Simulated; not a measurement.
## The puckered GeS bilayer (AB) under a gate

Wanted: Fermi level and gate voltage of the puckered GeS bilayer (AB) as it is charged.

Calculated with an electronic-structure code; plane-wave DFT, PBE-D3(BJ), built-in PAW.

This is a report of a sequence of runs, with most program output left out.

## 1. Starting point

The cell holds 8 atoms: 4 Ge and 4 S. Its edges and angles: a = 4.470 Å, b = 3.670 Å, c = 46.780 Å, α = 90.0°, β = 90.0°, γ = 90.0°. Regions: layer 1: puckered GeS, 4 atoms (2 Ge and 2 S); layer 2: puckered GeS, 4 atoms (2 Ge and 2 S). Vacuum lies along c.

## 2. Relaxation

The starting cell is a guess, so the in-plane lattice and the atoms are relaxed first, with the slab cut off from its images along the normal.

The input, input.yaml:

```yaml
crystal:
  lattice:
    - [4.47, 0.0, 0.0]
    - [0.0, 3.67, 0.0]
    - [0.0, 0.0, 46.7799999985]
  atoms:
    - { symbol: Ge, position: [0.06, 0.0, 0.4157759727] }
    - { symbol: S, position: [0.44, 0.5, 0.4179136383] }
    - { symbol: S, position: [0.94, 0.0, 0.4657973493] }
    - { symbol: Ge, position: [0.56, 0.5, 0.467935015] }
    - { symbol: Ge, position: [0.06, 0.5, 0.532064985] }
    - { symbol: S, position: [0.44, 0.0, 0.5342026507] }
    - { symbol: S, position: [0.94, 0.5, 0.5820863617] }
    - { symbol: Ge, position: [0.56, 0.0, 0.5842240273] }
  periodic: [true, true, false]
kpoints:
  mp_grid: { grid: [8, 8, 1] }
hamiltonian:
  xc: pbe
  dispersion: d3bj
scf:
  occupations: { method: fermi_dirac, width: 0.05 }
  convergence: { dr2_threshold: 1.0e-09 }
relax:
  f_tol: 0.004
  max_steps: 90
  cell: {}
output:
  write_potential: true
  write_density: true
  volumetric_format: npy
```

On the command line:

```
$ dft run input.yaml --threads 4 --pin off --max-ram 16384MiB --backend cpu --events-out ev --progress --plain --runs-dir out
```

Elapsed: 81 s, on 4 threads of Intel Xeon Platinum 8559C (Emerald Rapids), shared host; peak memory 1.5 GiB.

Step by step:

```tsv
step	energy less that of the first step (eV)	largest force component (eV/Å)	volume (Å³)
1	0.0000	0.2567	767.42
2	-0.0401	0.1555	748.53
3	-0.0720	0.1296	750.27
4	-0.0697	0.1916	747.08
5	-0.0891	0.0458	746.28
6	-0.0900	0.0845	744.73
7	-0.0921	0.0109	740.65
8	-0.0925	0.0032	742.03
9*	-0.0918	0.0032	742.03
```

Relaxation steps marked * repeat the geometry before them on a plane-wave basis chosen anew for their cell, so energy and pressure can jump there. Relaxation step 4 was tried and not accepted.

The run keeps the 4 symmetry operations that it works with, so distortions that break them were not tested.

```tsv
cell as run	before	after	change
a (Å)	4.470	4.295	-3.9 %
b (Å)	3.670	3.693	+0.6 %
```

The atoms that moved most (Å, along periodic axes as changes of fractional coordinates times the final cell, across vacuum about the mean position):

```tsv
atom	dx	dy	dz	length
Ge4	0.010	0.000	0.121	0.121
Ge5	0.010	0.000	-0.121	0.121
S2	-0.007	0.000	0.085	0.086
S7	-0.007	0.000	-0.085	0.086
Ge1	-0.007	0.000	-0.044	0.044
Ge8	-0.007	0.000	0.044	0.044
S3	0.004	0.000	-0.023	0.023
S6	0.004	0.000	0.023	0.023
```

Final coordinates:

```cif
data_structure
_symmetry_space_group_name_H-M 'P 1'
_symmetry_Int_Tables_number 1
_cell_length_a 4.2950
_cell_length_b 3.6931
_cell_length_c 46.7800
_cell_angle_alpha 90.000
_cell_angle_beta 90.000
_cell_angle_gamma 90.000
_cell_volume 742.03
loop_
_atom_site_label
_atom_site_type_symbol
_atom_site_fract_x
_atom_site_fract_y
_atom_site_fract_z
_atom_site_occupancy
Ge1 Ge 0.05841 0.00000 0.41484 1
S2 S 0.43830 0.50000 0.41974 1
S3 S 0.94094 0.00000 0.46531 1
Ge4 Ge 0.56236 0.50000 0.47052 1
Ge5 Ge 0.06236 0.50000 0.52948 1
S6 S 0.44094 0.00000 0.53469 1
S7 S 0.93830 0.50000 0.58026 1
Ge8 Ge 0.55841 0.00000 0.58516 1
```

The lattice constant a goes from 4.470 to 4.295 Å.

## 3. Gated layer, added electrons 0, start network

The slab is cut off from its images along the normal. A charged sheet stands for each gate, the layer takes the opposite charge, and a barrier ahead of the sheet keeps electrons from leaking to it. The uncharged case sets the zero; a dense mesh is needed because few carriers fill a small part of the zone.

The cell differs from the one that the last finished run ended in (c 46.780 → 45.868 Å).

The input, input.yaml:

```yaml
crystal:
  lattice:
    - [4.2950405118, 0.0, 0.0]
    - [0.0, 3.6931385888, 0.0]
    - [0.0, 0.0, 45.8677826762]
  atoms:
    - { symbol: Ge, position: [0.0584105819, 0.0, 0.4131440173] }
    - { symbol: S, position: [0.4382972703, 0.5, 0.4181388655] }
    - { symbol: S, position: [0.9409356004, 0.0, 0.4646178516] }
    - { symbol: Ge, position: [0.5623565474, 0.5, 0.4699331115] }
    - { symbol: Ge, position: [0.0623565474, 0.5, 0.5300668885] }
    - { symbol: S, position: [0.4409356004, 0.0, 0.5353821484] }
    - { symbol: S, position: [0.9382972703, 0.5, 0.5818611345] }
    - { symbol: Ge, position: [0.5584105819, 0.0, 0.5868559827] }
  periodic: [true, true, false]
  symmetry: { detect: true }
kpoints:
  mp_grid: { grid: [32, 40, 1] }
  band_path:
    path:
      - [0, 0, 0]
      - [0.5, 0, 0]
      - [0.5, 0.5, 0]
      - [0, 0, 0]
      - [0, 0.5, 0]
      - [0.5, 0.5, 0]
    npoints: 16
hamiltonian:
  xc: pbe
  dispersion: d3bj
scf:
  occupations: { method: fermi_dirac, width: 0.02585 }
  convergence: { dr2_threshold: 1.0e-10 }
output:
  forces: true
  eigenvalues: true
  dos: { projected: true, e_range: [-3, 3], de: 0.01 }
  write_potential: true
  write_density: true
  volumetric_format: npy
  elf: true
external_charges:
  - { charge: 0, barrier: 10, axis: 3, height: 30.418, sigma: 0.25 }
```

Run time: 3.2 min. Hardware: 4 threads; peak memory 7 GiB.

Numbers from this step:

- gap on the k-mesh: 1.437 eV
- gap along the path: 1.437 eV
- smallest direct gap along the path: 1.437 eV
- gap, the smaller of path and mesh: 1.437 eV
- potential beyond the upper barrier and gate, less the barrier, from the Fermi level: 4.150 eV

Running mean over a fixed 2.7 Å (it still follows the layers) of the planar mean; beyond a gate it holds the 10 eV model barrier. Electron's electrostatic potential energy less the Fermi level against z:

z (Å), electron's electrostatic potential energy less the Fermi level (eV) and a bar from the least value:
```
        4        4.2 ###############
        5        4.2 ###############
        6        4.2 ###############
        7        4.2 ###############
        8        4.2 ###############
        9        4.2 ###############
       10        4.2 ###############
       11        4.2 ###############
       12        4.2 ###############
       13        4.2 ###############
       14        4.2 ###############
       15        4.2 ###############
       16        4.1 ###############
       17        3.3 #############
       18       -1.3 ######
       19       -3.7 ###
       20       -5.4 
       21       -4.5 #
       22       -3.4 ###
       23       -2.3 #####
       24       -3.5 ###
       25       -4.7 #
       26       -5.2 
       27       -3.6 ###
       28       -0.6 #######
       29        3.8 ##############
       30        7.6 ####################
       31       11.3 ##########################
       32       14.1 ##############################
       33       14.2 ##############################
       34       14.2 ##############################
       35       14.2 ##############################
       36       14.2 ##############################
       37       14.2 ##############################
       38       14.2 ##############################
       39       14.2 ##############################
       40       14.2 ##############################
       41       14.2 ##############################
       42       14.2 ##############################
```

The density of states has structure finer than the step of the table below, so its rows give means over 0.1 eV, whole bins alone (the curve runs from -3 to 2.04 eV). Peaks (eV: height): -2.94: 8.72, -2.02: 6.78, -1.75: 9.33, -1.60: 7.10, -1.38: 9.24, -1.14: 10.4, 1.93: 7.04.

The density of states by energy, zero at the Fermi level of the run, which the smearing sets inside the gap; means over each step:

```tsv
energy (eV)	density of states (states/eV a cell)
-2.9	7.42
-2.8	6.28
-2.7	5.49
-2.6	4.99
-2.5	3.97
-2.4	2.52
-2.3	1.97
-2.2	2.54
-2.1	5.34
-2.0	6.33
-1.9	5.32
-1.8	7.13
-1.7	7.05
-1.6	6.25
-1.5	5.05
-1.4	6.73
-1.3	4.96
-1.2	5.61
-1.1	4.75
-1.0	2.41
-0.9	1.93
-0.8	1.51
-0.7	0.242
-0.6	0
-0.5	0
-0.4	0
-0.3	0
-0.2	0
-0.1	0
0.0	0
0.1	0
0.2	0
0.3	0
0.4	0
0.5	0
0.6	0
0.7	0.223
0.8	0.753
0.9	1.49
1.0	2.29
1.1	3.39
1.2	4.59
1.3	4.79
1.4	4.20
1.5	4.48
1.6	5.01
1.7	5.42
1.8	4.30
1.9	5.20
```

Projected DOS per atom over height of the atomic layer and energy from the Fermi level. Layers: GeS GeS GeS GeS from below.

Values in states/eV, 22 rows by 4 columns, each cell a mean:
```
0.63 0.52 0.53 0.63
0.52 0.66 0.66 0.52
0.46 0.58 0.57 0.46
0.51 0.58 0.57 0.50
0.29 0.30 0.30 0.28
0.09 0.08 0.08 0.09
0.00 0.00 0.00 0.00
0.00 0.00 0.00 0.00
0.00 0.00 0.00 0.00
0.00 0.00 0.00 0.00
0.00 0.00 0.00 0.00
0.00 0.00 0.00 0.00
0.18 0.18 0.18 0.18
0.49 0.42 0.41 0.49
0.70 0.70 0.70 0.70
0.68 0.70 0.70 0.68
0.95 0.77 0.77 0.95
0.74 0.72 0.72 0.74
0.39 0.36 0.36 0.39
0.37 0.38 0.38 0.37
0.69 0.64 0.64 0.69
0.91 0.80 0.80 0.91
```
Columns: height of the atomic layer (Å) from 19.1 to 26.8 (not evenly spaced); rows upwards: energy from the Fermi level (eV) from -2.98 to 2.02.

Electronic bands along the path, in eV, zero at the Fermi level of the run, which the smearing sets inside the gap:

```tsv
point	band 37	band 38	band 39	band 40	band 41	band 42	band 43	band 44
Γ	-2.35	-2.28	-1.10	-0.72	0.72	1.92	2.10	2.11
halfway	-1.80	-1.46	-1.21	-1.13	1.25	1.32	1.90	2.16
X	-1.29	-1.29	-1.05	-1.05	1.29	1.29	1.64	1.64
halfway	-2.11	-2.11	-1.55	-1.55	2.04	2.04	2.96	2.96
S	-2.18	-2.18	-2.15	-2.15	2.56	2.56	2.70	2.71
halfway	-2.11	-1.88	-1.38	-1.16	1.30	1.63	2.21	2.23
Γ	-2.35	-2.28	-1.10	-0.72	0.72	1.92	2.10	2.11
halfway	-1.85	-1.75	-1.27	-1.26	1.16	1.35	1.52	2.26
Y	-2.05	-1.78	-1.77	-1.61	1.08	1.11	1.20	1.25
halfway	-2.20	-2.19	-1.87	-1.85	1.64	1.79	2.27	2.30
S	-2.18	-2.18	-2.15	-2.15	2.56	2.56	2.70	2.71
```

ELF in the ca plane at fractional y = 0.000, with atoms of Ge and S within 0.2 Å of it. It is the smooth field of the valence electrons, not physical close to the nuclei.

Ten even steps from '0' (0.00) to '9' (0.91), each cell a mean:
```
00000000000000147998642347960289610000000001
00000000000000014799865446875688400001100112
00000000000000001245654213688875101356532122
00000000000000000000110001356641004899975321
00000000000000000000000000012210027998898420
00000000000000000000000000000000038971388531
00000000000000000000111110000000027961388544
00000000000000000123332211123320015788886334
00000000000000002466432222478874101478863101
00000000000000025887400135899998300134421000
00000000000000147997400136984699600001100000
```
Columns run along c (16.0 Å, from fractional 0.24 to 0.59 of the cell), rows up along a (4.3 Å). Atoms in or near the plane, at fractional coordinates: Ge at (0.41, 0.06), S at (0.46, 0.94), S at (0.54, 0.44), Ge at (0.59, 0.56).

Valence density in the ca plane at fractional y = 0.000, with atoms of Ge and S within 0.2 Å of it. It is the smooth field of the valence electrons, not physical close to the nuclei.

Ten steps, logarithmic in the rise over the least value, from '0' (0 e/Å³) to '9' (34 e/Å³), each cell a mean:
```
00000000000000000001245311221222000000000000
00000000000000000000111111222221000000000000
00000000000000000000000000122210000000000012
00000000000000000000000000011100000112211125
00000000000000000000000000000000000223321149
00000000000000000000000000000000001231232136
00000000000000000000000000000000001222222112
00000000000000000000011100000000000122221001
00000000000000000000134210011110000011110000
00000000000000000001379621122221000000000000
00000000000000000001489621232221000000000000
```
Columns run along c (16.0 Å, from fractional 0.24 to 0.59 of the cell), rows up along a (4.3 Å). Atoms in or near the plane, at fractional coordinates: Ge at (0.41, 0.06), S at (0.46, 0.94), S at (0.54, 0.44), Ge at (0.59, 0.56).

Electrostatic potential energy in the ca plane at fractional y = 0.000, with atoms of Ge and S within 0.2 Å of it. With pseudopotentials it is smooth inside the atoms' cores, unlike the true potential.

Ten even steps from '0' (-42 eV) to '9' (0 eV), each cell a mean:
```
99999999999999999998511267502117999999999999
99999999999999999999866788610038999999999988
99999999999999999999998999864579999999999864
99999999999999999999999999998899999987788730
99999999999999999999999999999999999730157610
99999999999999999999999999999999998502017620
99999999999999999999999999999999998501027863
99999999999999999999876789999999999731268988
99999999999999999998521368998899999987889999
99999999999999999997200047853479999999999999
99999999999999999997200047600038999999999999
```
Columns run along c (16.0 Å, from fractional 0.24 to 0.59 of the cell; values clipped at the 3rd and 97th percentile), rows up along a (4.3 Å). Atoms in or near the plane, at fractional coordinates: Ge at (0.41, 0.06), S at (0.46, 0.94), S at (0.54, 0.44), Ge at (0.59, 0.56).

The gap, the smaller of path and mesh, is 1.437 eV.

## 4. Gated layer, added electrons 1×10¹³ per cm², start atoms

input.yaml, the sections that differ from step 3:

```yaml
total_charge: -0.015862
kpoints:
  mp_grid: { grid: [32, 40, 1] }
output:
  forces: true
  eigenvalues: true
  write_potential: true
  write_density: true
  volumetric_format: npy
external_charges:
  - { charge: 0, barrier: 10, axis: 3, height: 30.418, sigma: 0.25 }
  - { charge: 0.015862, axis: 3, height: 31.918, sigma: 0.5 }
# crystal, hamiltonian, scf: as in step 3
```

Elapsed: 3.4 min, on 4 threads; peak memory 7 GiB.

This step gave:

```yaml
energy_at_zero_smearing: -20792.3649 eV
potential_beyond_the_upper_barrier_and_gate_less_the_barrier_from_the_fermi_level: 2.737 eV
```

Against the uncharged case this takes +1.41 V.

## 5. Gated layer, added electrons 3×10¹³ per cm², start atoms

Edit input.yaml of step 4 so:

```diff
@@ -16,3 +16,3 @@
   symmetry: { detect: true }
-total_charge: -0.015862
+total_charge: -0.047587
 kpoints:
@@ -33,2 +33,2 @@
   - { charge: 0, barrier: 10, axis: 3, height: 30.418, sigma: 0.25 }
-  - { charge: 0.015862, axis: 3, height: 31.918, sigma: 0.5 }
+  - { charge: 0.047587, axis: 3, height: 31.918, sigma: 0.5 }
```

Run time: 3.5 min. Hardware: 4 threads; peak memory 7 GiB; 14 min of CPU time.

Against the uncharged case this takes +2.82 V.

## 6. Gated layer, added electrons 6×10¹³ per cm², start atoms

Edit input.yaml of step 5 so:

```diff
@@ -16,3 +16,3 @@
   symmetry: { detect: true }
-total_charge: -0.047587
+total_charge: -0.095173
 kpoints:
@@ -33,2 +33,2 @@
   - { charge: 0, barrier: 10, axis: 3, height: 30.418, sigma: 0.25 }
-  - { charge: 0.047587, axis: 3, height: 31.918, sigma: 0.5 }
+  - { charge: 0.095173, axis: 3, height: 31.918, sigma: 0.5 }
```

The job ended after 3.4 min (4 threads; peak memory 7 GiB; 14 min of CPU time).

Against the uncharged case this takes +4.81 V.

## 7. Gated layer, added electrons 10×10¹³ per cm², start atoms

Edit input.yaml of step 6 so:

```diff
@@ -16,3 +16,3 @@
   symmetry: { detect: true }
-total_charge: -0.095173
+total_charge: -0.158622
 kpoints:
@@ -33,2 +33,2 @@
   - { charge: 0, barrier: 10, axis: 3, height: 30.418, sigma: 0.25 }
-  - { charge: 0.095173, axis: 3, height: 31.918, sigma: 0.5 }
+  - { charge: 0.158622, axis: 3, height: 31.918, sigma: 0.5 }
```

Wall time 3.4 min (4 threads); peak memory 7 GiB; 14 min of CPU time.

Running mean over a fixed 2.7 Å (it still follows the layers) of the planar mean; beyond a gate it holds the 10 eV model barrier. Table of electron's electrostatic potential energy less the Fermi level by z:

```tsv
z (Å)	electron's electrostatic potential energy less the Fermi level (eV)
4	3.72
5	3.72
6	3.72
7	3.72
8	3.72
9	3.72
10	3.72
11	3.72
12	3.72
13	3.72
14	3.72
15	3.72
16	3.67
17	2.80
18	-1.77
19	-4.21
20	-5.93
21	-5.01
22	-3.99
23	-2.91
24	-4.27
25	-5.52
26	-6.04
27	-4.51
28	-1.97
29	1.50
30	3.75
31	5.84
32	7.43
33	7.00
34	6.91
35	6.90
36	6.90
37	6.90
38	6.90
39	6.90
40	6.90
41	6.90
42	6.90
```

Against the uncharged case this takes +7.25 V.

## 8. Gated layer, added electrons -1×10¹³ per cm², start atoms

Edit input.yaml of step 7 so:

```diff
@@ -16,3 +16,3 @@
   symmetry: { detect: true }
-total_charge: -0.158622
+total_charge: 0.015862
 kpoints:
@@ -33,2 +33,2 @@
   - { charge: 0, barrier: 10, axis: 3, height: 30.418, sigma: 0.25 }
-  - { charge: 0.158622, axis: 3, height: 31.918, sigma: 0.5 }
+  - { charge: -0.015862, axis: 3, height: 31.918, sigma: 0.5 }
```

It took 3.2 min on 4 threads; peak memory 6.9 GiB.

Against the uncharged case this takes -1.43 V.

## 9. Gated layer, added electrons -3×10¹³ per cm², start atoms

Edit input.yaml of step 8 so:

```diff
@@ -16,3 +16,3 @@
   symmetry: { detect: true }
-total_charge: 0.015862
+total_charge: 0.047587
 kpoints:
@@ -33,2 +33,2 @@
   - { charge: 0, barrier: 10, axis: 3, height: 30.418, sigma: 0.25 }
-  - { charge: -0.015862, axis: 3, height: 31.918, sigma: 0.5 }
+  - { charge: -0.047587, axis: 3, height: 31.918, sigma: 0.5 }
```

Wall time 3.1 min (4 threads); peak memory 6.9 GiB.

Against the uncharged case this takes -2.90 V.

## 10. Gated layer, added electrons -6×10¹³ per cm²

input.yaml, the sections that differ from step 9:

```yaml
total_charge: 0.095173
kpoints:
  mp_grid: { grid: [32, 40, 1] }
  band_path:
    path:
      - [0, 0, 0]
      - [0.5, 0, 0]
      - [0.5, 0.5, 0]
      - [0, 0, 0]
      - [0, 0.5, 0]
      - [0.5, 0.5, 0]
    npoints: 16
output:
  forces: true
  eigenvalues: true
  dos: { projected: true, e_range: [-3, 3], de: 0.01 }
  write_potential: true
  write_density: true
  volumetric_format: npy
  elf: true
external_charges:
  - { charge: 0, barrier: 10, axis: 3, height: 30.418, sigma: 0.25 }
  - { charge: -0.095173, axis: 3, height: 31.918, sigma: 0.5 }
# crystal, hamiltonian, scf: as in step 9
```

Wall time 3.5 min (4 threads); peak memory 6.9 GiB; 14 min of CPU time.

The density of states has structure finer than the step of the table below, so its rows give means over 0.2 eV, whole bins alone (the curve runs from -3 to 1.99 eV). Peaks (eV: height): -2.19: 8.31, -2.13: 7.64, -1.23: 8.30, -1.06: 8.67, -0.82: 7.83, -0.61: 8.31, -0.34: 8.91.

Table of density of states by energy, zero at the Fermi level; means over each step:

energy (eV), density of states (states/eV a cell) and a bar:
```
     -2.8       4.60 ####################
     -2.6       5.61 #########################
     -2.4       6.56 #############################
     -2.2       6.84 ##############################
     -2.0       6.08 ###########################
     -1.8       4.61 ####################
     -1.6       2.64 ############
     -1.4       3.00 #############
     -1.2       6.27 ###########################
     -1.0       6.48 ############################
     -0.8       6.30 ############################
     -0.6       5.75 #########################
     -0.4       5.08 ######################
     -0.2       2.40 ###########
      0.0       1.18 #####
      0.2       0.00 
      0.4       0.00 
      0.6       0.00 
      0.8       0.00 
      1.0       0.00 
      1.2       0.00 
      1.4       0.00 
      1.6       0.85 ####
      1.8       2.56 ###########
```

Against the uncharged case this takes -5.08 V.

[end of part 1 of 2]

[Logs are printed without paths, hosts, clocks, repeated set-up lines and the standing remarks that a program may print on its own settings, such as how far it seeks lower states.]

[Hosts, paths, dates, database ids (printed as entryN), source tags and the programs' standing remarks are cut or masked in the printed files.]

[Maps of the electrostatic potential energy from the program leave out the sawtooth potential of an applied field or a dipole correction, so their vacuum need not be flat; planar profiles and work functions include it.]

[The density of states shown here was stored with 400 of the rows of the run's finer table, so its peaks can read low, often by over a quarter, or be missed, and its means over a window can be off by a tenth or more.]
